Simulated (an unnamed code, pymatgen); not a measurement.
# Diffraction from Sc2Ag3 with Ga in place of Sc

```cif
data_sample
_cell_length_a 4.56875
_cell_length_b 4.56875
_cell_length_c 5.77075
_cell_angle_alpha 90.0000
_cell_angle_beta 90.0000
_cell_angle_gamma 120.0000
_space_group_name_H-M_alt 'P-3m1'
_space_group_IT_number 164
loop_
_space_group_symop_operation_xyz
  'x,y,z'
  '-x,-y,-z'
  '-y,x-y,z'
  'y,-x+y,-z'
  '-x+y,-x,z'
  'x-y,x,-z'
  'y,x,-z'
  '-y,-x,z'
  'x-y,-y,-z'
  '-x+y,y,z'
  '-x,-x+y,-z'
  'x,x-y,z'
loop_
_atom_site_label
_atom_site_type_symbol
_atom_site_fract_x
_atom_site_fract_y
_atom_site_fract_z
_atom_site_occupancy
  Ag1 Ag 0.000000 0.000000 0.000000 1
  Ag2 Ag 0.333333 0.666667 0.17662 1
  Sc1 Sc 0.333333 0.666667 0.68173 1
```

A made-up structure: cell and coordinates come from a PBEsol relaxation of a made-up starting structure.

Calculated pattern (pymatgen): kinematic powder X-ray diffraction, neutral independent atoms without anomalous dispersion, Lorentz-polarisation factor of an unpolarised beam without monochromator, no thermal factor. In this Laue class inequivalent planes fall at the same angle; a line is named by one strong member, which may differ between radiations.

Radiation: Cu Kα1 X-rays, λ = 1.54056 Å; lines of intensity 2 or more. Sites are counted in the order of the table. The series: Ga in place of Sc, at the fixed cell. At x = 0.5 the mixed sites hold 0.5 Sc, 0.5 Ga (multiplicity 2), and the other members scale with x.

The cell is held, so positions stay and only intensities move (strongest line of each pattern = 100).

| 2θ (°) | hkl | x = 0 | 0.2 | 0.5 |
| --- | --- | --- | --- | --- |
| 15.34 | 001 | 55.9 | 50.3 | 43.0 |
| 22.45 | 100 | 4.9 | 5.8 | 7.2 |
| 27.31 | 011 | 49.1 | 42.9 | 35.4 |
| 30.97 | 002 | 2.3 | 2.6 | 3.0 |
| 38.59 | 012 | 100.0 | 100.0 | 100.0 |
| 39.41 | 110 | 95.5 | 95.5 | 95.6 |
| 42.53 | 111 | 26.1 | 23.3 | 19.7 |
| 48.61 | 201 | 9.9 | 8.6 | 7.0 |
| 50.95 | 112 | 3.1 | 3.6 | 4.3 |
| 52.88 | 103 | 14.2 | 12.6 | 10.4 |
| 56.34 | 202 | 31.0 | 31.1 | 31.3 |
| 64.29 | 121 | 8.3 | 7.1 | 5.8 |
| 67.91 | 203 | 6.5 | 5.8 | 4.8 |
| 69.26 | 104 | 16.5 | 16.7 | 17.0 |
| 70.92 | 122 | 30.0 | 30.2 | 30.4 |
| 71.47 | 300 | 14.9 | 15.0 | 15.1 |
| 73.61 | 301 | 4.8 | 4.3 | 3.6 |
| 81.45 | 213 | 8.0 | 7.0 | 5.8 |
| 82.72 | 024 | 10.1 | 10.2 | 10.4 |
| 84.81 | 220 | 9.4 | 9.5 | 9.6 |

Among lines that reach an intensity of 2 and stay in both lists, at x = 0.5 100 rises most in proportion (4.9 to 7.2) and 121 falls most (8.3 to 5.8). Each list is scaled to its own strongest line, so a change of that line moves all others; ratios of lines are what counts.

The contrast between Sc and Ga is 10 electrons for X-rays and 5.00 fm for neutrons (12.29 and 7.288 fm).

**Question.** A further sample has I(100) = 6.30 and I(121) = 6.63. What is x?

The ratio I(100)/I(121) runs 0.595 at 0, 0.819 at 0.2, 1.253 at 0.5. The sample's 0.950 interpolates to 0.305 on a logarithmic scale of the ratio; the value used was 0.3.

The same ends with neutrons of λ = 1.1545 Å (no thermal factor), 2θ from 1° to 50°, the lines of either list (24 at most); a dash means under 2:

```
2θ (°)  hkl  x = 0    0.5
 16.78  100   23.8   19.5
 20.38  101   37.4   25.9
 23.08  002    8.4    7.2
 28.67  012  100.0  100.0
 29.27  110   96.1   96.6
 33.93  200    6.1    5.0
 34.93  003    4.1    2.8
 35.93  021   12.7    8.8
 37.60  112   20.2   17.2
 41.44  202   50.7   50.7
 45.41  210    7.3    6.0
 46.20  113   15.0   10.3
 47.00  211   15.8   10.9
```

Wall times in the study that this comes from, which may hold more runs than are used here (Sc2Ag3), all on 4 threads of Arm Neoverse V1, shared host:

| program | run | level | atoms | k-mesh | cutoff | runs | wall time |
| --- | --- | --- | --- | --- | --- | --- | --- |
| pymatgen | X-ray powder pattern | – | – | – | – | 4 | 1.4 to 1.5 s each |
| pymatgen | neutron powder pattern | – | – | – | – | 2 | 1.4 s each |
| unnamed code | cell relaxation | PBEsol | 5 | 7×7×5 | 420 eV | 1 | 16 s |

[Logs are printed without paths, hosts, clocks, repeated set-up lines and the standing remarks that a program may print on its own settings, such as how far it seeks lower states.]

[A formula made up here can match a known compound.]
